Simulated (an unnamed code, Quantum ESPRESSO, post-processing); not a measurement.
Entries from a set of simulations; values are calculated unless marked as measured. Some values are withheld and marked by numbers in brackets.

```json
{"subject": "Ballistic transmission: Nb chain with one Al atom in line", "lattice_ang": [[7.5, 0.0, 0.0], [0.0, 7.5, 0.0], [0.0, 0.0, 35.2982]], "atoms": [["Nb", 0.5, 0.5, 0.0], ["Nb", 0.5, 0.5, 0.0666], ["Nb", 0.5, 0.5, 0.1332], ["Nb", 0.5, 0.5, 0.1997], ["Nb", 0.5, 0.5, 0.2663], ["Nb", 0.5, 0.5, 0.3329], ["Nb", 0.5, 0.5, 0.3995], ["Al", 0.5, 0.5, 0.4667], ["Nb", 0.5, 0.5, 0.534], ["Nb", 0.5, 0.5, 0.6005], ["Nb", 0.5, 0.5, 0.6671], ["Nb", 0.5, 0.5, 0.7337], ["Nb", 0.5, 0.5, 0.8003], ["Nb", 0.5, 0.5, 0.8668], ["Nb", 0.5, 0.5, 0.9334]], "method": "plane-wave DFT, PBE, GBRV ultrasoft pseudopotentials (and 3 further levels or steps)", "program": "Quantum ESPRESSO 7.5, the unnamed code and post-processing", "settings_of_one_run": "cutoff 34 Ry, smearing, Marzari-Vanderbilt smearing, smearing width 0.01 Ry, SCF threshold 1.00e-7 Ry, gbrv-pbe-1.5 potentials, 1×1×3 k-mesh, mpi ranks 4, pools 1, omp threads 1", "notes": "The geometry is as built, not relaxed, and the leads are short.", "results": {"conductance_by_pwcond_in_doubt": "[1]", "conductance_by_dft": "[2]"}}
```

Q: Give the missing entries.

[1] conductance by pwcond, in doubt (Nb chain with one Al atom in line): 2.14 G₀. pwcond (PBE, GBRV ultrasoft) gives 2.14 G₀ and the unnamed code (PAW) 2.23 G₀ a cell at the Fermi level; the pwcond value is in doubt, since its lead loses channels near the Fermi level.
[2] conductance by the unnamed code (Nb chain with one Al atom in line): 2.23 G₀. pwcond (PBE, GBRV ultrasoft) gives 2.14 G₀ and the unnamed code (PAW) 2.23 G₀ a cell at the Fermi level; the pwcond value is in doubt, since its lead loses channels near the Fermi level.

Wall times in the study that this comes from, which may hold more runs than are used here (PBE, Nb14Al, 15 atoms), on shared hosts:

| program | run | k-mesh | cutoff | hardware | wall time |
| --- | --- | --- | --- | --- | --- |
| unnamed code | SCF and transmission | 1×1×4 | 420 eV | 4 threads of Arm Neoverse V2 | 46 s |

Each time is that of one step. Some steps read the files of earlier runs, which need not all be listed here.

[Logs are printed without paths, hosts, clocks, repeated set-up lines and the standing remarks that a program may print on its own settings, such as how far it seeks lower states.]

[Hosts, paths, dates, database ids (printed as entryN), source tags and the programs' standing remarks are cut or masked in the printed files.]

[Maps of the electrostatic potential energy from the unnamed code leave out the sawtooth potential of an applied field or a dipole correction, so their vacuum need not be flat; planar profiles and work functions include it.]
